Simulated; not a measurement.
# CN on Pd(111): change of the work function

Wanted: Δφ(θ) for CN/Pd(111), starting from the bridge site.

Program: an electronic-structure code. Level of theory: plane-wave DFT, RPBE, built-in PAW, in the first sound run; inputs show where later runs differ. Results are calculated unless marked as measured.

## Step 1: The starting structure

The cell holds 4 atoms: 4 Pd. Cell: a = 2.751 Å, b = 2.751 Å, c = 24.738 Å, α = 90.0°, β = 90.0°, γ = 60.0°. Vacuum lies along c.

## Step 2: The clean slab

The bare slab comes first, as the zero from which every change is counted. The two lowest layers are held at bulk places and the upper ones relax. The dipole correction removes the false field that a one-sided slab makes across the periodic vacuum, so each face gets a flat vacuum level of its own.

input.yaml

```yaml
crystal:
  lattice:
    - [2.7506453788, 0.0, 0.0]
    - [1.3753226894, 2.3821287749, 0.0]
    - [0.0, 0.0, 24.7376776414]
  atoms:
    - { symbol: Pd, position: [0.0, 0.0, 0.3638174986] }
    - { symbol: Pd, position: [0.3333333333, 0.3333333333, 0.4546058329] }
    - { symbol: Pd, position: [0.6666666667, 0.6666666667, 0.5453941671] }
    - { symbol: Pd, position: [0.0, 0.0, 0.6361825014] }
kpoints:
  mp_grid: { grid: [12, 12, 1] }
hamiltonian:
  xc: rpbe
scf:
  occupations: { method: fermi_dirac, width: 0.1 }
  convergence: { dr2_threshold: 1.0e-08 }
efield:
  axis: 3
  dipole_correction: true
  ramp_position: 0.97
  ramp_width: 0.06
relax:
  f_tol: 0.02
  max_steps: 60
  constraints: [{ sites: [0, 1] }]
output:
  write_potential: true
  write_density: true
  volumetric_format: npy
```

Run with:

```bash
$ dft run input.yaml --threads 4 --pin off --max-ram 12288MiB --backend cpu --events-out ev --progress --plain --runs-dir out
```

Numbers of over 12 decimals in the logs are rounded to 6 here.

What it wrote:

```text
Engine: dft, aarch64-unknown-linux-gnu
Pseudopotentials: kind: paw
Pseudopotential: Pd, paw, valence charge 18, recommended cutoff 420 eV (normal), Pd.paw
Functional definition: RPBE
  parameter kappa = 0.804
  parameter beta = 0.066725
  exchange = rpbe_x(kappa = kappa, mu = beta*pi^2/3)
  correlation = pbe_c(beta = beta)
Crystal: 4 atoms, lattice volume = 162.091 Å³
Basis set: ecut = 420 eV, 3173 PW (Γ), exchange–correlation on 40×40×360 points (8 copies of the dense FFT grid, shifted against one another)
Bands: 44, of which v1, the nominal top of the filled ones, is band 36 counted from 1 (35 counted from 0)
Symmetry: 6 space group operations
k-points: 19 of 144 (time reversal used)
Non-local potential: Pd, projectors of the file, l = 0: 2, l = 1: 2, l = 2: 2, l = 3: 1
PAW form: soft (Blöchl's): semilocal exchange-correlation on the pseudo side does not see the compensation charge
PAW frozen core: Pd, regenerated for the run's functional, and the local potential with it (the file was generated under x = pbe(κ = 0.804, μ = 0.219515), c = pbe(β = 0.066725))
PAW one-centre angular grid: Pd, 590 points (default); XC on 64 Gauss nodes
Initial density: superposition of atomic densities (neutral atoms: chi_scale 0, normalization atom), corrected by the library's trained network
Initial wavefunctions: pseudopotential atomic-orbital guess
Functional: x = rpbe, c = pbe(β = 0.066725)
SCF iter   1: F=—  HF=-27921.467413 eV  |F-HF|=—  |Δ(HF+E_count)|=         —  Δρ=1.14e-2  dr2=1.20e0  ethr=1.77e-3  p=0.000 e·Å  D=6.33e-14 V/Å  ΔV_dip=-0.00 eV  dr2_dipole=1.90e-8  V_vac-E_F(+/−)=4.86/4.86 eV  ⟨swp⟩=8.9  Hψ=3802  notcnv=0  defer=5
efield: sawtooth ramp at fractional position 0.9700 (set: `efield.ramp_position`, or a place that a band, a saddle search or an elastic batch's reference lends), width 0.0600; the density the first Hamiltonian is built on has a dipole p = 0.000 e·Å; the dipole correction subtracts the counter field D = 6.33e-14 V/Å, which shifts the + side's vacuum level by -0.00 eV against the − side's; the planar-averaged density in the ramp window peaks in size at 1.0e-5 e/Å³
preconditioner: auto → LDOS  [metal: Δε(μ)=0.011 eV  Ē_g=7.438 eV  σ=0.100 eV  W_gap=0.03  n_scr=18 (ndim 8)  ℏωp=18.4 eV  f_vac=0.591  D(μ)=8.66/eV (n_scr^D=102)  β→1.0]
SCF iter   2: F=—  HF=-27921.452070 eV  |F-HF|=—  |Δ(HF+E_count)|=   1.53e-2  Δρ=8.41e-3  dr2=1.91e-1  ethr=1.67e-3  p=0.000 e·Å  D=2.55e-5 V/Å  ΔV_dip=-0.00 eV  dr2_dipole=1.07e-8  V_vac-E_F(+/−)=5.05/5.05 eV  ⟨swp⟩=2.6  Hψ=1113  notcnv=0  defer=23
SCF iter   3: F=—  HF=-27921.435217 eV  |F-HF|=—  |Δ(HF+E_count)|=   1.69e-2  Δρ=3.43e-3  dr2=1.12e-1  ethr=2.65e-4  p=0.000 e·Å  D=9.17e-6 V/Å  ΔV_dip=-0.00 eV  dr2_dipole=3.70e-8  V_vac-E_F(+/−)=5.02/5.02 eV  ⟨swp⟩=2.1  Hψ=1262  notcnv=0  defer=23
SCF iter   4: F=—  HF=-27921.432568 eV  |F-HF|=—  |Δ(HF+E_count)|=   2.65e-3  Δρ=7.96e-4  dr2=1.43e-3  ethr=1.56e-4  p=-0.000 e·Å  D=-3.34e-6 V/Å  ΔV_dip=0.00 eV  dr2_dipole=7.61e-9  V_vac-E_F(+/−)=5.06/5.06 eV  ⟨swp⟩=1.6  Hψ=846  notcnv=0  defer=23
SCF iter   5: F=—  HF=-27921.432925 eV  |F-HF|=—  |Δ(HF+E_count)|=   3.57e-4  Δρ=2.11e-4  dr2=1.02e-4  ethr=1.99e-6  p=0.000 e·Å  D=3.21e-6 V/Å  ΔV_dip=-0.00 eV  dr2_dipole=2.68e-11  V_vac-E_F(+/−)=5.05/5.05 eV  ⟨swp⟩=2.0  Hψ=1281  notcnv=0  defer=23
SCF iter   6: F=—  HF=-27921.432970 eV  |F-HF|=—  |Δ(HF+E_count)|=   4.48e-5  Δρ=6.78e-5  dr2=7.92e-6  ethr=1.42e-7  p=0.000 e·Å  D=7.32e-7 V/Å  ΔV_dip=-0.00 eV  dr2_dipole=1.89e-11  V_vac-E_F(+/−)=5.05/5.05 eV  ⟨swp⟩=2.1  Hψ=1295  notcnv=0  defer=23
SCF iter   7: F=—  HF=-27921.432969 eV  |F-HF|=—  |Δ(HF+E_count)|=   7.84e-7  Δρ=1.84e-5  dr2=8.44e-7  ethr=1.10e-8  p=0.000 e·Å  D=2.20e-7 V/Å  ΔV_dip=-0.00 eV  dr2_dipole=2.78e-11  V_vac-E_F(+/−)=5.05/5.05 eV  ⟨swp⟩=3.3  Hψ=1755  notcnv=0  defer=23
SCF iter   8: F=—  HF=-27921.432970 eV  |F-HF|=—  |Δ(HF+E_count)|=   1.38e-6  Δρ=7.54e-6  dr2=1.18e-7  ethr=1.17e-9  p=0.000 e·Å  D=1.51e-7 V/Å  ΔV_dip=-0.00 eV  dr2_dipole=4.70e-14  V_vac-E_F(+/−)=5.05/5.05 eV  ⟨swp⟩=2.2  Hψ=1266  notcnv=0  defer=23
SCF iter   9: F=-27921.432971 eV  HF=-27921.432970 eV  |F-HF|=2.50e-8  |Δ(HF+E_count)|=   8.00e-8  Δρ=1.65e-6  dr2=4.03e-9  ethr=1.39e-11  p=0.000 e·Å  D=4.77e-8 V/Å  ΔV_dip=-0.00 eV  dr2_dipole=4.88e-14  V_vac-E_F(+/−)=5.05/5.05 eV  ⟨swp⟩=7.9  Hψ=6212  notcnv=0
SCF 1 converged in 9 iterations: F = -27921.432971 eV  dr2 = 4.03e-9
  greatest PAW one-centre occupation: 1.000 electrons in one spin orbital (limit 2), on the Pd atom at site 0 (counted from 0), in its partial waves of l = 0
relax step   1: F+E_penalty+E_count = -27921.43297052 eV  Δ(F+E_penalty+E_count) = +0.000e0 eV  max|allowed force component| = 5.144e-1 eV/Å  Δτ_max = 0.0000 Å  (9 SCF iters, accepted)
Initial density: handed on by an earlier stage of this run
Initial wavefunctions: those handed on with the density
iter 1 solved again at ethr=3.17e-4 eV; its pass at ethr=3.10e-3 eV (dr2=2.28e-1 eV) is discarded
SCF iter   1: F=—  HF=-27921.527359 eV  |F-HF|=—  |Δ(HF+E_count)|=         —  Δρ=1.28e-2  dr2=2.38e-1  ethr=3.17e-4  p=-0.000 e·Å  D=-4.92e-7 V/Å  ΔV_dip=0.00 eV  dr2_dipole=2.19e-5  V_vac-E_F(+/−)=5.08/5.08 eV  ⟨swp⟩=1.8  Hψ=3335  notcnv=0  defer=17
efield: sawtooth ramp at fractional position 0.9700 (set: `efield.ramp_position`, or a place that a band, a saddle search or an elastic batch's reference lends), width 0.0600; the density the first Hamiltonian is built on has a dipole p = -0.000 e·Å; the dipole correction subtracts the counter field D = -4.92e-7 V/Å, which shifts the + side's vacuum level by +0.00 eV against the − side's; the planar-averaged density in the ramp window peaks in size at 7.2e-6 e/Å³
preconditioner: auto → LDOS  [metal: Δε(μ)=0.034 eV  Ē_g=7.414 eV  σ=0.100 eV  W_gap=0.09  n_scr=18 (ndim 8)  ℏωp=18.4 eV  f_vac=0.585  D(μ)=8.55/eV (n_scr^D=102)  β→1.0]
SCF iter   2: F=—  HF=-27921.548902 eV  |F-HF|=—  |Δ(HF+E_count)|=   2.15e-2  Δρ=9.97e-3  dr2=3.37e-1  ethr=3.17e-4  p=0.011 e·Å  D=1.19e-2 V/Å  ΔV_dip=-0.29 eV  dr2_dipole=2.31e-2  V_vac-E_F(+/−)=4.76/5.06 eV  ⟨swp⟩=3.1  Hψ=1617  notcnv=0  defer=17
SCF iter   3: F=—  HF=-27921.476597 eV  |F-HF|=—  |Δ(HF+E_count)|=   7.23e-2  Δρ=1.74e-3  dr2=8.23e-3  ethr=3.17e-4  p=-0.000 e·Å  D=-1.27e-4 V/Å  ΔV_dip=0.00 eV  dr2_dipole=9.93e-4  V_vac-E_F(+/−)=5.07/5.06 eV  ⟨swp⟩=2.4  Hψ=1394  notcnv=0  defer=17
SCF iter   4: F=—  HF=-27921.475824 eV  |F-HF|=—  |Δ(HF+E_count)|=   7.73e-4  Δρ=8.28e-4  dr2=1.71e-3  ethr=1.14e-5  p=-0.000 e·Å  D=-3.65e-4 V/Å  ΔV_dip=0.01 eV  dr2_dipole=1.73e-4  V_vac-E_F(+/−)=5.07/5.06 eV  ⟨swp⟩=2.9  Hψ=1622  notcnv=0  defer=18
SCF iter   5: F=—  HF=-27921.475564 eV  |F-HF|=—  |Δ(HF+E_count)|=   2.60e-4  Δρ=2.95e-4  dr2=2.91e-4  ethr=2.38e-6  p=-0.001 e·Å  D=-9.15e-4 V/Å  ΔV_dip=0.02 eV  dr2_dipole=5.66e-5  V_vac-E_F(+/−)=5.08/5.06 eV  ⟨swp⟩=2.0  Hψ=1183  notcnv=0  defer=21
SCF iter   6: F=—  HF=-27921.475554 eV  |F-HF|=—  |Δ(HF+E_count)|=   9.97e-6  Δρ=1.00e-4  dr2=9.31e-5  ethr=4.04e-7  p=-0.001 e·Å  D=-1.38e-3 V/Å  ΔV_dip=0.03 eV  dr2_dipole=3.50e-6  V_vac-E_F(+/−)=5.09/5.06 eV  ⟨swp⟩=2.1  Hψ=1145  notcnv=0  defer=21
SCF iter   7: F=—  HF=-27921.475552 eV  |F-HF|=—  |Δ(HF+E_count)|=   2.14e-6  Δρ=6.41e-5  dr2=2.04e-5  ethr=1.29e-7  p=-0.001 e·Å  D=-1.54e-3 V/Å  ΔV_dip=0.04 eV  dr2_dipole=1.16e-8  V_vac-E_F(+/−)=5.10/5.06 eV  ⟨swp⟩=1.4  Hψ=909  notcnv=0  defer=21
SCF iter   8: F=—  HF=-27921.475539 eV  |F-HF|=—  |Δ(HF+E_count)|=   1.31e-5  Δρ=2.44e-5  dr2=4.48e-6  ethr=2.84e-8  p=-0.001 e·Å  D=-1.56e-3 V/Å  ΔV_dip=0.04 eV  dr2_dipole=1.40e-8  V_vac-E_F(+/−)=5.10/5.06 eV  ⟨swp⟩=1.7  Hψ=891  notcnv=0  defer=21
SCF iter   9: F=—  HF=-27921.475543 eV  |F-HF|=—  |Δ(HF+E_count)|=   3.75e-6  Δρ=8.39e-6  dr2=2.54e-7  ethr=6.22e-9  p=-0.001 e·Å  D=-1.57e-3 V/Å  ΔV_dip=0.04 eV  dr2_dipole=9.73e-10  V_vac-E_F(+/−)=5.10/5.06 eV  ⟨swp⟩=1.7  Hψ=961  notcnv=0  defer=23
SCF iter  10: F=—  HF=-27921.475543 eV  |F-HF|=—  |Δ(HF+E_count)|=   2.48e-7  Δρ=3.54e-6  dr2=3.81e-8  ethr=3.53e-10  p=-0.001 e·Å  D=-1.57e-3 V/Å  ΔV_dip=0.04 eV  dr2_dipole=3.49e-10  V_vac-E_F(+/−)=5.10/5.06 eV  ⟨swp⟩=2.1  Hψ=1117  notcnv=0  defer=23
SCF iter  11: F=—  HF=-27921.475543 eV  |F-HF|=—  |Δ(HF+E_count)|=   3.18e-8  Δρ=1.56e-6  dr2=1.13e-8  ethr=1.39e-11  p=-0.001 e·Å  D=-1.56e-3 V/Å  ΔV_dip=0.04 eV  dr2_dipole=5.11e-10  V_vac-E_F(+/−)=5.10/5.06 eV  ⟨swp⟩=9.1  Hψ=5484  notcnv=0
SCF iter  12: F=-27921.475543 eV  HF=-27921.475543 eV  |F-HF|=6.30e-9  |Δ(HF+E_count)|=   4.65e-9  Δρ=9.19e-7  dr2=3.59e-9  ethr=1.39e-11  p=-0.001 e·Å  D=-1.56e-3 V/Å  ΔV_dip=0.04 eV  dr2_dipole=2.93e-10  V_vac-E_F(+/−)=5.10/5.06 eV  ⟨swp⟩=8.2  Hψ=4951  notcnv=0
SCF 2 converged in 12 iterations: F = -27921.475543 eV  dr2 = 3.59e-9
relax step   2: F+E_penalty+E_count = -27921.47554281 eV  Δ(F+E_penalty+E_count) = -4.257e-2 eV  max|allowed force component| = 1.119e-1 eV/Å  Δτ_max = 0.1920 Å  (12 SCF iters, accepted)
SCF iter   1: F=—  HF=-27921.476530 eV  |F-HF|=—  |Δ(HF+E_count)|=         —  Δρ=8.93e-4  dr2=3.66e-3  ethr=1.51e-5  p=-0.001 e·Å  D=-1.56e-3 V/Å  ΔV_dip=0.04 eV  dr2_dipole=1.00e-3  V_vac-E_F(+/−)=5.10/5.06 eV  ⟨swp⟩=2.6  Hψ=1724  notcnv=0  defer=23
efield: sawtooth ramp at fractional position 0.9700 (set: `efield.ramp_position`, or a place that a band, a saddle search or an elastic batch's reference lends), width 0.0600; the density the first Hamiltonian is built on has a dipole p = -0.001 e·Å; the dipole correction subtracts the counter field D = -1.56e-3 V/Å, which shifts the + side's vacuum level by +0.04 eV against the − side's; the planar-averaged density in the ramp window peaks in size at 6.8e-6 e/Å³
preconditioner: auto → LDOS  [metal: Δε(μ)=0.027 eV  Ē_g=7.406 eV  σ=0.100 eV  W_gap=0.07  n_scr=18 (ndim 8)  ℏωp=18.4 eV  f_vac=0.584  D(μ)=8.72/eV (n_scr^D=102)  β→1.0]
SCF iter   2: F=—  HF=-27921.476638 eV  |F-HF|=—  |Δ(HF+E_count)|=   1.08e-4  Δρ=6.36e-4  dr2=1.31e-3  ethr=5.08e-6  p=-0.001 e·Å  D=-1.38e-3 V/Å  ΔV_dip=0.03 eV  dr2_dipole=1.42e-8  V_vac-E_F(+/−)=5.10/5.06 eV  ⟨swp⟩=2.1  Hψ=1443  notcnv=0  defer=23
SCF iter   3: F=—  HF=-27921.476316 eV  |F-HF|=—  |Δ(HF+E_count)|=   3.21e-4  Δρ=1.29e-4  dr2=1.83e-4  ethr=1.81e-6  p=-0.001 e·Å  D=-1.32e-3 V/Å  ΔV_dip=0.03 eV  dr2_dipole=2.50e-5  V_vac-E_F(+/−)=5.09/5.06 eV  ⟨swp⟩=2.1  Hψ=1231  notcnv=0  defer=23
SCF iter   4: F=—  HF=-27921.476308 eV  |F-HF|=—  |Δ(HF+E_count)|=   8.25e-6  Δρ=7.16e-5  dr2=5.06e-5  ethr=2.54e-7  p=-0.001 e·Å  D=-1.36e-3 V/Å  ΔV_dip=0.03 eV  dr2_dipole=1.12e-5  V_vac-E_F(+/−)=5.10/5.06 eV  ⟨swp⟩=2.0  Hψ=1123  notcnv=0  defer=23
SCF iter   5: F=—  HF=-27921.476316 eV  |F-HF|=—  |Δ(HF+E_count)|=   8.44e-6  Δρ=3.50e-5  dr2=8.60e-6  ethr=7.02e-8  p=-0.001 e·Å  D=-1.34e-3 V/Å  ΔV_dip=0.03 eV  dr2_dipole=5.44e-7  V_vac-E_F(+/−)=5.10/5.06 eV  ⟨swp⟩=1.5  Hψ=873  notcnv=0  defer=23
SCF iter   6: F=—  HF=-27921.476309 eV  |F-HF|=—  |Δ(HF+E_count)|=   7.69e-6  Δρ=1.33e-5  dr2=1.31e-6  ethr=1.19e-8  p=-0.001 e·Å  D=-1.33e-3 V/Å  ΔV_dip=0.03 eV  dr2_dipole=5.17e-8  V_vac-E_F(+/−)=5.10/5.06 eV  ⟨swp⟩=1.7  Hψ=979  notcnv=0  defer=23
SCF iter   7: F=—  HF=-27921.476309 eV  |F-HF|=—  |Δ(HF+E_count)|=   1.26e-7  Δρ=6.73e-6  dr2=4.71e-7  ethr=1.81e-9  p=-0.001 e·Å  D=-1.34e-3 V/Å  ΔV_dip=0.03 eV  dr2_dipole=7.51e-8  V_vac-E_F(+/−)=5.10/5.06 eV  ⟨swp⟩=1.7  Hψ=987  notcnv=0  defer=23
SCF iter   8: F=—  HF=-27921.476309 eV  |F-HF|=—  |Δ(HF+E_count)|=   8.11e-8  Δρ=3.39e-6  dr2=6.44e-8  ethr=6.55e-10  p=-0.001 e·Å  D=-1.34e-3 V/Å  ΔV_dip=0.03 eV  dr2_dipole=2.43e-9  V_vac-E_F(+/−)=5.10/5.06 eV  ⟨swp⟩=1.2  Hψ=824  notcnv=0  defer=23
SCF iter   9: F=-27921.476309 eV  HF=-27921.476309 eV  |F-HF|=3.86e-9  |Δ(HF+E_count)|=   2.14e-8  Δρ=6.92e-7  dr2=1.65e-9  ethr=1.39e-11  p=-0.001 e·Å  D=-1.34e-3 V/Å  ΔV_dip=0.03 eV  dr2_dipole=1.00e-10  V_vac-E_F(+/−)=5.10/5.06 eV  ⟨swp⟩=7.9  Hψ=5509  notcnv=0
SCF 3 converged in 9 iterations: F = -27921.476309 eV  dr2 = 1.65e-9
relax step   3: F+E_penalty+E_count = -27921.47630901 eV  Δ(F+E_penalty+E_count) = -7.662e-4 eV  max|allowed force component| = 3.622e-3 eV/Å  Δτ_max = 0.0140 Å  (9 SCF iters, accepted)
NSCF: frozen V_eff on 19 k-points
the band table was solved once a step of the walk had ended and its energy, with any forces and stress, was formed, with the checks that follow a solve (4563 applications of the Hamiltonian). They found nothing against the state; the energy, forces and stress were not computed again (output.eigenvalues in the input reference)
SCF converged after 9 iterations
Free energy (F): -27921.476309 eV
Harris-Foulkes:  -27921.476309 eV  (|F-HF|=3.86e-9)
Internal energy: -27921.199339 eV  (E = F + TS)
E sigma→0 (E₀):  -27921.337824 eV
Entropy (-TS):   -0.276970 eV (-69.243 meV/atom)
Fermi energy:    4.011384 eV
Dipole field:    D = -0.001355 V/Å  (p = -0.001213 e·Å, saw-weighted, corrected)
Work function:   Φ+ = 5.0955 eV   Φ− = 5.0620 eV
Levels:          The Fermi level and band energies are counted from a zero that moves with the ramp; work functions are not
--- Per-component energies (eV) ---
  E_band       = -1663.396710
  E_kinetic    = 2054.035497
  E_local      = -126084.665817  (includes V_loc(G=0)·N_el)
  E_nonlocal   = 866.499480
  E_hartree    = 61830.603442
  E_xc         = -673.675233
  E_vxc        = -843.434237  (∫ρ·V_xc dr)
  E_paw        = -15032.366534  (= ΣΔE_a)
  E_vpaw       = -1317.043090  (= ΣTr[D̂ρ^β])
  E_aug_tail   = 0.000878  (compensation charges beyond the density's cutoff)
  E_efield     = 0.000001  (sawtooth field / dipole correction)
  E_vefield    = 0.006919  (∫n·V_field dr)
  E_ewald      = 49118.804313
  E_core_change = -0.435366  (= ΣΔE_core)
  E_smearing   = -0.276970  (= −TS)
  E_closure    = 0.000000  (closes the sum)
  Σ components = -27921.476309   (vs F -27921.476309, Δ=0.00e0)
--- Forces (eV/Å), atoms counted from 1 ---
  atom   1  Pd    -0.00000000    -0.00000000    -0.50860508
  atom   2  Pd     0.00000000    -0.00000000     0.50833361
  atom   3  Pd     0.00000000     0.00000000    -0.00335020
  atom   4  Pd    -0.00000000     0.00000000     0.00362221
  max |Σ_I F_I| component: 5.37e-7 eV/Å
--- Band table (eV; the first three rows and the last of 19) ---
  k-point 0: bands = [... 32 lower, 2.8862, 3.1335, 3.1335, 3.6335, 3.6335, 3.9056, 3.9056, 4.4508, ... 4 higher]
  k-point 1: bands = [... 32 lower, 2.8048, 3.1286, 3.1318, 3.2900, 3.6290, 3.6809, 3.9121, 5.0306, ... 4 higher]
  k-point 2: bands = [... 32 lower, 2.6774, 2.7105, 3.0864, 3.0964, 3.6110, 3.9255, 4.1595, 5.9572, ... 4 higher]
  k-point 18: bands = [... 32 lower, 3.4994, 3.7133, 3.7424, 3.7637, 10.3989, 10.5762, 10.5919, 11.2798, ... 4 higher]
--- Relaxed structure (3 steps of the walk, 3 accepted, 0 SCFs on fresh bases) ---
  F+E_penalty+E_count = -27921.47630901 eV   max|allowed force component| = 3.622e-3 eV/Å
  atoms:
    - { symbol: Pd, position: [0.0, 0.0, 0.3638174986] }
    - { symbol: Pd, position: [0.333333, 0.333333, 0.454606] }
    - { symbol: Pd, position: [0.666667, 0.666667, 0.549109] }
    - { symbol: Pd, position: [0, 0, 0.643936] }
```

Run time: 12 s. Hardware: 4 threads of Arm Neoverse V1, shared host; peak memory 0.49 GiB.

Step by step:

```tsv
step	energy less that of the first step (eV)	largest force component (eV/Å)
1	0.0000	0.5144
2	-0.0426	0.1119
3	-0.0433	0.0036
```

Forces are held to the 6 operations that the run works with; a distortion that breaks them can't arise in this run.

The atoms that moved most (Å):

```tsv
atom	dx	dy	dz	length
Pd4	0.000	0.000	0.192	0.192
Pd3	0.000	0.000	0.092	0.092
```

Final coordinates:

```xyz
4
Lattice="2.7506 0.0000 0.0000 1.3753 2.3821 0.0000 0.0000 0.0000 24.7377" Properties=species:S:1:pos:R:3
Pd    0.0000    0.0000    9.0000
Pd    1.3753    0.7940   11.2459
Pd    2.7506    1.5881   13.5837
Pd    0.0000    0.0000   15.9295
```

Numbers from this step:

```
energy at zero smearing        : -27921.3378 eV
work function, upper face      : 5.096 eV
work function, lower face      : 5.062 eV
dipole along the normal        : -0.001213 e·Å
step between the vacuum levels : 0.03351 eV
```

Running mean over 2.246 Å of the planar mean; the ramp of the sawtooth is left out. The electron's electrostatic potential energy less the Fermi level by z:

```tsv
z (Å)	electron's electrostatic potential energy less the Fermi level (eV)
3.5	5.06
4.0	5.06
4.5	5.06
5.0	5.06
5.5	5.05
6.0	5.01
6.5	4.85
7.0	4.22
7.5	1.63
8.0	-3.23
8.5	-7.13
9.0	-8.32
9.5	-8.50
10.0	-8.54
10.5	-8.57
11.0	-8.61
11.5	-8.48
12.0	-7.98
12.5	-7.72
13.0	-8.15
13.5	-8.48
14.0	-8.23
14.5	-7.62
15.0	-7.57
15.5	-8.08
16.0	-8.15
16.5	-6.70
17.0	-2.46
17.5	2.21
18.0	4.42
18.5	4.92
19.0	5.05
19.5	5.08
20.0	5.09
20.5	5.09
21.0	5.10
21.5	5.10
```

The relaxation took 3 steps and lowered the energy by 0.043 eV; the largest force on the free atoms ends at 0.0036 eV/Å.

The work function of the upper face is 5.10 eV.

[end of part 1 of 5]

[Logs are printed without paths, hosts, clocks, repeated set-up lines and the standing remarks that a program may print on its own settings, such as how far it seeks lower states.]

[Hosts, paths, dates, database ids (printed as entryN), source tags and the programs' standing remarks are cut or masked in the printed files.]

[Maps of the electrostatic potential energy from the program leave out the sawtooth potential of an applied field or a dipole correction, so their vacuum need not be flat; planar profiles and work functions include it.]
